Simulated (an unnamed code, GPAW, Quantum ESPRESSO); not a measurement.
# TiSi2: valence-band photoemission

What would valence photoemission of TiSi2 look like, and what sets its shape?

Program: unnamed code, Quantum ESPRESSO 7.5 and GPAW 26.7.0. Level of theory: DFT, LDA, plane-wave PAW, default files, scalar-relativistic, in the first sound run; inputs show where later runs differ. Results are calculated unless marked as measured.

Most raw output is cut from this account.

### 1. The starting structure

Symmetry: Cmcm, No. 63, orthorhombic system. The conventional cell has a = 3.530 Å, b = 13.519 Å, c = 3.565 Å, α = 90.00°, β = 90.00°, γ = 90.00°. Nearest to Ti lie 10 Si at 2.58 to 2.81 Å. Nearest to Si lie 4 Si at 2.51 Å and 4 Ti at 2.66 to 2.67 Å. Nearest to Si lie 2 Si at 2.38 Å and 6 Ti at 2.58 to 2.81 Å. Farther neighbours are not listed.

Coordinates:

```cif
data_structure
_symmetry_space_group_name_H-M 'P 1'
_symmetry_Int_Tables_number 1
_cell_length_a 6.9859
_cell_length_b 6.9859
_cell_length_c 3.5652
_cell_angle_alpha 90.000
_cell_angle_beta 90.000
_cell_angle_gamma 150.729
_cell_volume 85.07
loop_
_atom_site_label
_atom_site_type_symbol
_atom_site_fract_x
_atom_site_fract_y
_atom_site_fract_z
_atom_site_occupancy
Ti1 Ti 0.10312 0.89688 0.25000 1
Ti2 Ti 0.89688 0.10312 0.75000 1
Si3 Si 0.75031 0.24969 0.25000 1
Si4 Si 0.24969 0.75031 0.75000 1
Si5 Si 0.44175 0.55825 0.25000 1
Si6 Si 0.55825 0.44175 0.75000 1
```

### 2. Self-consistent run, DOS and bands

First the ground state, then the DOS by atom and shell, which the cross sections turn into spectra. The DOS is taken on a denser mesh than the density.

input.yaml

```yaml
crystal:
  lattice:
    - [1.765105025, -6.759281535, 0.0]
    - [1.765105025, 6.759281535, 0.0]
    - [0.0, 0.0, 3.56517397]
  atoms:
    - { symbol: Ti, position: [0.10311808, 0.89688192, 0.25] }
    - { symbol: Ti, position: [0.89688192, 0.10311808, 0.75] }
    - { symbol: Si, position: [0.75031482, 0.24968518, 0.25] }
    - { symbol: Si, position: [0.24968518, 0.75031482, 0.75] }
    - { symbol: Si, position: [0.44174855, 0.55825145, 0.25] }
    - { symbol: Si, position: [0.55825145, 0.44174855, 0.75] }
kpoints:
  mp_grid: { grid: [10, 10, 10] }
  band_path:
    path:
      - [[0.0, 0.0, 0.0], [-0.5, 0.5, 0.0], [-0.267048, 0.732952, 0.0]]
      - [[0.267048, 0.267048, 0.0], [0.0, 0.0, 0.0], [0.0, 0.0, 0.5], [0.267048, 0.267048, 0.5]]
      - [[-0.267048, 0.732952, 0.5], [-0.5, 0.5, 0.5], [-0.5, 0.5, 0.0]]
      - [[0.0, 0.0, 0.0], [0.0, 0.5, 0.0], [0.0, 0.5, 0.5]]
    npoints: 10
scf:
  occupations: { method: fermi_dirac, width: 0.05 }
  n_extra_bands: 16
hamiltonian:
  xc: lda
  pseudopotentials: { kind: paw }
output:
  forces: true
  stress: true
  dos:
    projected: true
    de: 0.05
    e_range: [-30, 12]
    nscf_kmesh: { grid: [16, 16, 16] }
  fatbands: true
```

Launch:

```console
> dft run input.yaml --threads 4 --pin off --max-ram 8192MiB --backend cpu --events-out ev --progress --plain --runs-dir out
```

It took 20 s on 4 threads of Intel Xeon at 2.60GHz (Ice Lake), shared host; peak memory 1.1 GiB; 80 s of CPU time.

This step gave:

* free energy: -7339.2177 eV
* energy at zero smearing: -7339.2114 eV
* smearing term TS: 0.01249 eV
* Fermi energy: 12.68 eV
* symmetry operations: 8
* pressure: -5.396 GPa
* zero of energy: Fermi level
* share of occupied states in no projected shell: 0.0163 of the occupied states in the window
* DOS at the Fermi level: 1.356 states/eV/cell

The electronic bands at the labelled points (eV, zero at the Fermi level; # counts the bands kept):

```
     point     #9    #10    #11    #12    #13   #14   #15   #16
         Γ  -2.14  -2.05  -2.05   0.48   0.69  0.83  0.89  1.40
   halfway  -2.34  -1.97  -1.25   0.43   0.68  0.83  0.88  0.94
         Y  -2.52  -1.89  -1.17   0.40   0.65  0.76  0.92  1.10
   halfway  -2.58  -1.52  -0.38  -0.17  -0.03  0.30  1.01  1.82
        C0  -1.70  -1.11  -0.78  -0.72  -0.21  1.15  1.44  1.52
jump to Σ0  -1.70  -1.11  -0.78  -0.72  -0.21  1.15  1.44  1.52
   halfway  -2.30  -1.59  -1.27  -0.64   0.67  0.76  1.09  1.14
         Γ  -2.14  -2.05  -2.05   0.48   0.69  0.83  0.89  1.40
   halfway  -1.88  -1.81  -0.49  -0.37   0.24  0.36  1.38  1.78
         Z  -1.62  -1.62  -0.03  -0.03   0.85  0.85  1.51  1.51
   halfway  -2.94  -2.94  -1.43  -1.43   0.58  0.58  1.74  1.74
        A0  -3.30  -3.30  -2.32  -2.32   1.77  1.77  1.84  1.84
jump to E0  -3.30  -3.30  -2.32  -2.32   1.77  1.77  1.84  1.84
   halfway  -3.02  -3.02  -2.32  -2.32   1.68  1.68  1.80  1.80
         T  -2.01  -2.01  -0.85  -0.85   0.46  0.46  1.63  1.63
   halfway  -2.05  -1.74  -1.01  -0.30   0.51  0.69  0.96  1.40
         Y  -2.52  -1.89  -1.17   0.40   0.65  0.76  0.92  1.10
 jump to Γ  -2.14  -2.05  -2.05   0.48   0.69  0.83  0.89  1.40
   halfway  -2.41  -1.40  -1.17  -0.50   0.53  0.79  0.91  1.30
         S  -1.64  -1.43  -0.67  -0.55  -0.54  1.18  1.48  1.62
   halfway  -3.51  -2.68  -1.73  -1.66   0.83  1.16  1.65  1.86
         R  -3.16  -3.16  -2.40  -2.40   1.73  1.73  1.83  1.83
```

Of the projections kept (Ti s, Ti d, Si s, Si p, not projected), the largest for each band there; the rest of the weight can lie on other orbitals:

```csv
point,#9,#10,#11,#12,#13,#14,#15,#16
Γ,Ti d 0.71,Si p 0.57,Si p 0.39,Ti d 0.96,Si s 0.57,Ti d 0.97,Ti d 0.90,Ti d 0.49
Y,Ti d 0.69,Si p 0.79,Ti d 0.60,Ti d 0.95,Ti d 0.89,Ti d 0.68,Ti d 0.98,Si s 0.53
C0,Si p 0.51,Ti d 0.65,Ti d 0.76,Ti d 0.65,Ti d 0.63,Si s 0.33,Si p 0.59,Ti d 0.92
Σ0,Si p 0.51,Ti d 0.65,Ti d 0.76,Ti d 0.65,Ti d 0.63,Si s 0.33,Si p 0.59,Ti d 0.92
Γ,Ti d 0.71,Si p 0.57,Si p 0.39,Ti d 0.96,Si s 0.57,Ti d 0.97,Ti d 0.90,Ti d 0.49
Z,Ti d 0.73,Ti d 0.73,Ti d 0.62,Ti d 0.62,Si p 0.59,Si p 0.59,Si p 0.55,Si p 0.55
```

The DOS has structure finer than the step of the table below, so its rows give means over 1 eV, whole bins alone (the curve runs from -14.5 to 6.33 eV). Peaks (eV: height): total -2.4: 4.74, 1.6: 8.61, 2.6: 6.41, 3.1: 5.87; Si 3p -3.0: 2.76, 3.2: 1.51, 4.3: 1.72, 5.2: 1.70; Ti 3d -1.6: 2.09, 1.6: 6.41, 2.6: 3.60; Si 3s -10.8: 0.987, -7.7: 0.869, 2.6: 0.897, 3.1: 0.682; Ti 4s 1.6: 0.246, 3.1: 0.446, 3.7: 0.381, 6.1: 0.259.

* holds the states left over by the projection beside any projected weight of its own. DOS against E, zero at the Fermi level; means over each step; values in states/eV/cell:

| E (eV) | total | Si 3p | Ti 3d | Si 3s | Ti 4s | Ti 4p* |
| --- | --- | --- | --- | --- | --- | --- |
| -13 | 0.152 | 0.0107 | 3.6e-4 | 0.0838 | 0.0565 | 5.3e-4 |
| -12 | 0.634 | 0.118 | 0.00556 | 0.339 | 0.165 | 0.00611 |
| -11 | 1.22 | 0.310 | 0.0364 | 0.691 | 0.163 | 0.0200 |
| -10 | 1.32 | 0.419 | 0.0832 | 0.723 | 0.0775 | 0.0216 |
| -9 | 1.08 | 0.380 | 0.106 | 0.537 | 0.0391 | 0.0138 |
| -8 | 1.40 | 0.507 | 0.155 | 0.660 | 0.0574 | 0.0180 |
| -7 | 1.17 | 0.397 | 0.159 | 0.556 | 0.0437 | 0.0156 |
| -6 | 1.38 | 0.761 | 0.167 | 0.332 | 0.0987 | 0.0178 |
| -5 | 2.04 | 1.28 | 0.286 | 0.306 | 0.139 | 0.0362 |
| -4 | 2.62 | 1.70 | 0.481 | 0.260 | 0.105 | 0.0648 |
| -3 | 3.90 | 2.37 | 1.17 | 0.208 | 0.0543 | 0.110 |
| -2 | 3.97 | 1.72 | 1.97 | 0.133 | 0.0262 | 0.116 |
| -1 | 2.37 | 0.720 | 1.46 | 0.0878 | 0.0125 | 0.0947 |
| 0 | 1.75 | 0.363 | 1.25 | 0.0487 | 0.0106 | 0.0804 |
| 1 | 4.26 | 0.859 | 2.78 | 0.321 | 0.0643 | 0.242 |
| 2 | 5.77 | 0.918 | 3.83 | 0.547 | 0.171 | 0.311 |
| 3 | 5.28 | 1.26 | 2.58 | 0.649 | 0.351 | 0.436 |
| 4 | 4.01 | 1.44 | 1.32 | 0.345 | 0.327 | 0.576 |
| 5 | 3.31 | 1.41 | 0.719 | 0.238 | 0.227 | 0.717 |

This run's widths, added to any smearing of the DOS itself: Gaussian 0.45 eV, Lorentzian 0.05 eV plus 0.03 an eV of depth. Intensity against binding energy, zero at the Fermi level; values in % of the maximum within 13 eV:

```csv
binding energy (eV),21.2 eV,60 eV,900 eV,1486.7 eV,9251.7 eV
-1,0.807,0.816,0.964,1.06,0.578
0,29.6,28.7,21.4,19.4,5.23
1,75.3,73.6,60.0,56.1,17.0
2,99.7,99.2,92.4,88.6,26.8
3,64.2,67.6,91.8,97.8,41.5
4,30.2,33.9,67.2,80.1,49.0
5,19.4,22.7,58.4,75.0,55.6
6,11.7,14.2,44.9,61.3,51.0
7,10.4,12.8,51.6,75.9,70.6
8,10.6,13.5,60.3,89.4,83.8
9,7.81,10.3,50.2,75.1,71.3
10,6.99,10.1,61.2,93.5,91.8
11,3.79,7.29,56.3,88.0,90.9
12,-,3.29,30.2,48.2,52.6
13,-,1.00,9.52,15.4,17.3
14,-,0.277,1.86,2.89,3.05
```

Maxima picked by a test of local sharpness, so broad peaks and shoulders can be missing; peaks within 0.45 eV of a curve's cut are left out. Valence peaks, by row:

```csv
photon energy (eV),binding energy (eV),height (% of the maximum within 13 eV),main shell,its share (%)
21.2,7.6,11.95,Ti 3d,72.38
21.2,2.1,100,Ti 3d,94.29
60,7.65,15.03,Ti 3d,54.39
60,2.15,100,Ti 3d,89.19
900,10.55,63.89,Si 3s,81.68
900,7.7,65.93,Si 3s,75.98
900,6.5,52.7,Si 3s,67.23
900,5.05,58.73,Si 3p,40.12
900,2.4,100,Ti 3d,46.99
1487,10.6,98.97,Si 3s,85.49
1487,7.7,97.73,Si 3s,83.15
1487,6.55,76.29,Si 3s,76.56
1487,5.1,75.78,Si 3s,50.46
1487,2.55,100,Si 3p,42.64
9252,10.65,100,Si 3s,87.93
9252,7.7,91.64,Si 3s,92.48
9252,6.6,70.16,Si 3s,87.79
9252,5.15,56.77,Si 3s,70.47
9252,3.95,49.04,Si 3s,66.99
```

Shapes are the site's partial DOS without matrix elements, which overweights lines from ligand s bands. Table of intensity by emission energy less the core level's binding energy, zero at the Fermi level; read off at these points; values in % of the unpolarised maximum:

```csv
emission energy less the core level's binding energy (eV),Ti L-alpha,Si K-beta,"Si K-beta, E along x","Si K-beta, E along y","Si K-beta, E along z","Si L2,3"
-14.00,0.217,1.15,1.07,1.03,1.33,2.32
-13.50,0.259,1.54,1.44,1.37,1.81,4.06
-13.00,0.332,2.38,2.24,2.07,2.82,12.4
-12.50,0.477,4.15,3.97,3.51,4.97,31.9
-12.00,0.746,6.69,6.36,5.60,8.10,43.2
-11.50,1.27,9.90,8.86,9.01,11.8,59.6
-11.00,2.27,13.7,11.3,13.3,16.3,85.8
-10.50,3.53,16.7,13.2,15.5,21.3,98.3
-10.00,4.57,18.3,15.1,14.4,25.4,92.2
-9.50,5.19,18.5,16.1,12.3,27.1,80.8
-9.00,6.00,18.9,17.4,11.5,27.7,71.7
-8.50,6.77,20.5,18.1,14.2,29.1,70.7
-8.00,8.37,23.2,18.8,21.0,29.9,84.9
-7.50,9.60,23.7,18.7,23.8,28.4,93.7
-7.00,8.94,22.8,18.7,23.3,26.2,69.5
-6.50,9.93,28.2,27.1,29.6,28.1,68.8
-6.00,10.0,36.9,37.3,35.6,37.7,40.9
-5.50,12.9,48.5,49.7,48.2,47.6,38.9
-5.00,16.8,57.6,60.1,59.5,53.3,44.4
-4.50,19.6,62.1,65.0,62.8,58.4,33.7
-4.00,28.0,76.5,81.2,75.0,73.2,36.9
-3.50,40.2,90.6,100,84.9,86.6,32.8
-3.00,61.8,99.8,118,96.2,85.0,29.4
-2.88,67.8,99.6,120,98.4,80.5,28.6
-2.50,89.4,93.1,111,101,67.6,23.7
-2.08,99.9,78.6,85.9,93.0,56.9,16.5
-2.00,99.9,75.2,80.3,90.3,55.0,16.1
-1.50,97.5,55.6,52.1,73.0,41.8,20.7
-1.00,78.2,36.4,35.9,43.3,29.8,12.1
-0.50,54.1,22.2,22.9,23.2,20.3,5.08
0.00,32.3,12.5,11.7,12.6,12.1,3.35
0.50,5.00,5.15,5.12,5.43,4.63,0.469
1.00,2.42,3.19,3.27,3.42,2.80,0.380
```

Shapes are the site's partial DOS without matrix elements, which overweights lines from ligand s bands. Emission peaks, by row:

| line | energy (eV) | height (%) |
| --- | --- | --- |
| Ti L-alpha | -7.55 | 9.658 |
| Ti L-alpha | -2.05 | 100 |
| Ti L-alpha | -1.65 | 100 |
| Ti L-alpha | -0.25 | 52.13 |
| Si K-beta | -7.7 | 24.09 |
| Si K-beta | -2.95 | 100 |
| Si K-beta, E along x | -7.75 | 19.07 |
| Si K-beta, E along x | -2.85 | 120 |
| Si K-beta, E along y | -10.5 | 15.53 |
| Si K-beta, E along y | -7.6 | 23.98 |
| Si K-beta, E along y | -2.45 | 100.9 |
| Si K-beta, E along z | -7.9 | 29.9 |
| Si K-beta, E along z | -3.25 | 89.79 |
| Si L2,3 | -10.65 | 100 |
| Si L2,3 | -7.65 | 98.35 |
| Si L2,3 | -6.6 | 69.98 |
| Si L2,3 | -5.15 | 46.07 |
| Si L2,3 | -3.95 | 37.1 |
| Si L2,3 | -1.5 | 20.98 |
| Si L2,3 | -0.2 | 6.92 |

The spectra weight each projected shell by its atomic cross section (Dirac–Hartree–Slater) and angular factor, for unpolarised light with the analyser at 54.7° from the beam. Broadening, on top of any smearing of the DOS itself: a Gaussian of 0.45 eV and a Lorentzian of 0.05 eV plus 0.03 times the binding energy (full widths), Fermi edge at 300 K. Curves are cut 10 eV under the photon energy, above any shell that the free atom's threshold puts out of reach, or at the lower edge of the window: 11.2 eV at 21.2 eV, 14.5 eV at 60 eV, 14.5 eV at 900 eV, 14.5 eV at 1486.7 eV and 14.5 eV at 9251.7 eV. A star in tables and legends marks shells that hold the states left over by the projection (1.6 % of the filled ones), a stand-in for orbitals that the files don't project on. Dipole terms alone, which is rough above 3 keV; no background, satellites or final-state effects.

How the area divides among the shells (%):

```csv
shell,21.2 eV,60 eV,900 eV,1486.7 eV,9251.7 eV
Ti 4s,0.3,0.4,3.7,5.3,11.8
Ti 3d,88.3,77.9,22.8,13.6,1.0
Si 3s,2.9,7.2,46.5,59.0,81.4
Si 3p,8.3,14.4,26.3,21.5,5.4
```

Cross sections used, in Mb an electron:

```csv
shell,21.2 eV,60 eV,900 eV,1486.7 eV,9251.7 eV
Ti 4s,0.081,0.043,6.1e-4,2.3e-4,3.3e-6
Ti 3d,2.5,1.2,5.9e-4,9.2e-5,4.2e-8
Si 3s,0.13,0.15,0.0016,5.3e-4,4.8e-6
Si 3p,0.15,0.13,4.1e-4,8.8e-5,1.4e-7
```

At this lattice the functional leaves a pressure of -5.4 GPa, which narrows the bands against the functional's own equilibrium. At the Fermi level the DOS is 1.36 states/eV a cell, and on the broadened curves Ti 3d holds 73 % of the total there.

### 3. Quantum ESPRESSO: self-consistent run

This step: DFT, LDA, plane waves, ultrasoft GBRV pseudopotentials, scalar-relativistic (Quantum ESPRESSO 7.5).

The main run's cell is run in Quantum ESPRESSO, with other potentials, to see which digits hang on the program.

scf.in

```
&control
  calculation = 'scf'
  prefix = 'pes'
  outdir = './tmp'
  pseudo_dir = './pp'
  tprnfor = .true.
  tstress = .true.
/
&system
  ibrav = 0
  nat = 6
  ntyp = 2
  ecutwfc = 40.0
  ecutrho = 200.0
  occupations = 'smearing'
  nbnd = 36
  smearing = 'fd'
  degauss = 0.00367
/
&electrons
  conv_thr = 6e-09
  mixing_beta = 0.5
  electron_maxstep = 120
/
ATOMIC_SPECIES
Ti 47.8670 ti_lda_v1.4.uspp.F.UPF
Si 28.0850 si_lda_v1.uspp.F.UPF
CELL_PARAMETERS angstrom
 1.765105025 -6.759281535 0.000000000
 1.765105025 6.759281535 0.000000000
 0.000000000 0.000000000 3.565173970
ATOMIC_POSITIONS crystal
Ti 0.103118080 0.896881920 0.250000000
Ti 0.896881920 0.103118080 0.750000000
Si 0.750314820 0.249685180 0.250000000
Si 0.249685180 0.750314820 0.750000000
Si 0.441748550 0.558251450 0.250000000
Si 0.558251450 0.441748550 0.750000000
K_POINTS automatic
10 10 10 0 0 0
```

Launch:

```console
> OMP_NUM_THREADS=1 mpirun -n 4 pw.x -nk 4 -in scf.in > scf.out
```

Numbers from this step:

```yaml
free_energy: -3772.8031 eV
fermi_energy: 12.66 eV
pressure: -5.354 GPa
```

The run ends at a pressure of -5.35 GPa, with forces up to 0.096 eV/Å.

### 4. Quantum ESPRESSO: denser mesh

The levels for the density of states are solved on the fixed potential, without another SCF cycle.

nscf.in, as its differences from scf.in of step 3:

```diff
@@ -1,3 +1,3 @@
 &control
-  calculation = 'scf'
+  calculation = 'nscf'
   prefix = 'pes'
@@ -5,4 +5,3 @@
   pseudo_dir = './pp'
-  tprnfor = .true.
-  tstress = .true.
+  verbosity = 'high'
 /
@@ -23,2 +22,3 @@
   electron_maxstep = 120
+  diago_full_acc = .true.
 /
@@ -39,2 +39,2 @@
 K_POINTS automatic
-10 10 10 0 0 0
+14 14 14 0 0 0
```

Launch:

```console
> OMP_NUM_THREADS=1 mpirun -n 4 pw.x -nk 4 -in nscf.in > nscf.out
```

### 5. Projected DOS and spectra

projwfc.x splits the states by atom and shell, which the spectra need, since each shell has its own cross section.

projwfc.in

```
&projwfc
  prefix = 'pes'
  outdir = './tmp'
  filpdos = 'pes'
  ngauss = 0
  degauss = 0.00735
  DeltaE = 0.05
  Emin = -17.34
  Emax = 24.66
/
```

Launch:

```console
> OMP_NUM_THREADS=1 mpirun -n 4 projwfc.x -nk 4 -in projwfc.in > projwfc.out
```

Numbers from this step:

```
share of occupied states in no projected shell : 0.0222 of the occupied states in the window
DOS at the Fermi level                         : 1.558 states/eV/cell
```

### 6. Quantum ESPRESSO: bands

The bands are solved at chosen points on the fixed potential.

bands.in, as its differences from nscf.in of step 4:

```diff
@@ -1,3 +1,3 @@
 &control
-  calculation = 'nscf'
+  calculation = 'bands'
   prefix = 'pes'
@@ -38,3 +38,12 @@
 Si 0.558251450 0.441748550 0.750000000
-K_POINTS automatic
-14 14 14 0 0 0
+K_POINTS crystal
+94
+ 0.00000000 0.00000000 0.00000000 1
+ -0.05000000 0.05000000 0.00000000 1
+ -0.10000000 0.10000000 0.00000000 1
+ -0.15000000 0.15000000 0.00000000 1
+ -0.20000000 0.20000000 0.00000000 1
+ -0.25000000 0.25000000 0.00000000 1
+ ! [... 86 more points ...]
+ 0.00000000 0.50000000 0.45000000 1
+ 0.00000000 0.50000000 0.50000000 1
```

Launch:

```console
> OMP_NUM_THREADS=1 mpirun -n 4 pw.x -nk 4 -in bands.in > bands.out
```

Electronic bands along the path, in eV, zero at the Fermi level; # counts the bands kept:

| point | #9 | #10 | #11 | #12 | #13 | #14 | #15 | #16 |
| --- | --- | --- | --- | --- | --- | --- | --- | --- |
| Γ | -2.14 | -2.05 | -2.04 | 0.48 | 0.70 | 0.83 | 0.90 | 1.41 |
| halfway | -2.34 | -1.97 | -1.25 | 0.44 | 0.68 | 0.83 | 0.88 | 0.95 |
| Y | -2.51 | -1.89 | -1.17 | 0.41 | 0.66 | 0.77 | 0.93 | 1.10 |
| halfway | -2.58 | -1.51 | -0.38 | -0.17 | -0.02 | 0.31 | 1.01 | 1.82 |
| C0 | -1.70 | -1.11 | -0.77 | -0.72 | -0.21 | 1.16 | 1.44 | 1.53 |
| jump to Σ0 | -1.70 | -1.11 | -0.77 | -0.72 | -0.21 | 1.16 | 1.44 | 1.53 |
| halfway | -2.30 | -1.59 | -1.27 | -0.63 | 0.67 | 0.77 | 1.09 | 1.14 |
| Γ | -2.14 | -2.05 | -2.04 | 0.48 | 0.70 | 0.83 | 0.90 | 1.41 |
| halfway | -1.88 | -1.81 | -0.49 | -0.37 | 0.24 | 0.36 | 1.38 | 1.78 |
| Z | -1.62 | -1.62 | -0.02 | -0.02 | 0.85 | 0.85 | 1.51 | 1.51 |
| halfway | -2.94 | -2.94 | -1.43 | -1.43 | 0.59 | 0.59 | 1.74 | 1.74 |
| A0 | -3.30 | -3.30 | -2.32 | -2.32 | 1.78 | 1.78 | 1.85 | 1.85 |
| jump to E0 | -3.30 | -3.30 | -2.32 | -2.32 | 1.78 | 1.78 | 1.85 | 1.85 |
| halfway | -3.02 | -3.02 | -2.32 | -2.32 | 1.69 | 1.69 | 1.81 | 1.81 |
| T | -2.01 | -2.01 | -0.85 | -0.85 | 0.47 | 0.47 | 1.64 | 1.64 |
| halfway | -2.05 | -1.74 | -1.00 | -0.30 | 0.51 | 0.70 | 0.96 | 1.41 |
| Y | -2.51 | -1.89 | -1.17 | 0.41 | 0.66 | 0.77 | 0.93 | 1.10 |
| jump to Γ | -2.14 | -2.05 | -2.04 | 0.48 | 0.70 | 0.83 | 0.90 | 1.41 |
| halfway | -2.41 | -1.39 | -1.16 | -0.49 | 0.53 | 0.79 | 0.91 | 1.30 |
| S | -1.64 | -1.43 | -0.66 | -0.55 | -0.53 | 1.18 | 1.48 | 1.63 |
| halfway | -3.51 | -2.68 | -1.73 | -1.65 | 0.84 | 1.16 | 1.65 | 1.87 |
| R | -3.16 | -3.16 | -2.40 | -2.40 | 1.74 | 1.74 | 1.84 | 1.84 |

Of the bands kept, 2 cross the Fermi level on this path.

(Part 1 of 2 ends here.)

[Logs are printed without paths, hosts, clocks, repeated set-up lines and the standing remarks that a program may print on its own settings, such as how far it seeks lower states.]

[Hosts, paths, dates, database ids (printed as entryN), source tags and the programs' standing remarks are cut or masked in the printed files.]

[Maps of the electrostatic potential energy from the unnamed code leave out the sawtooth potential of an applied field or a dipole correction, so their vacuum need not be flat; work functions include it.]

[Peak lists hold at most the 14 tallest peaks of each spectrum; further lines can be left out.]
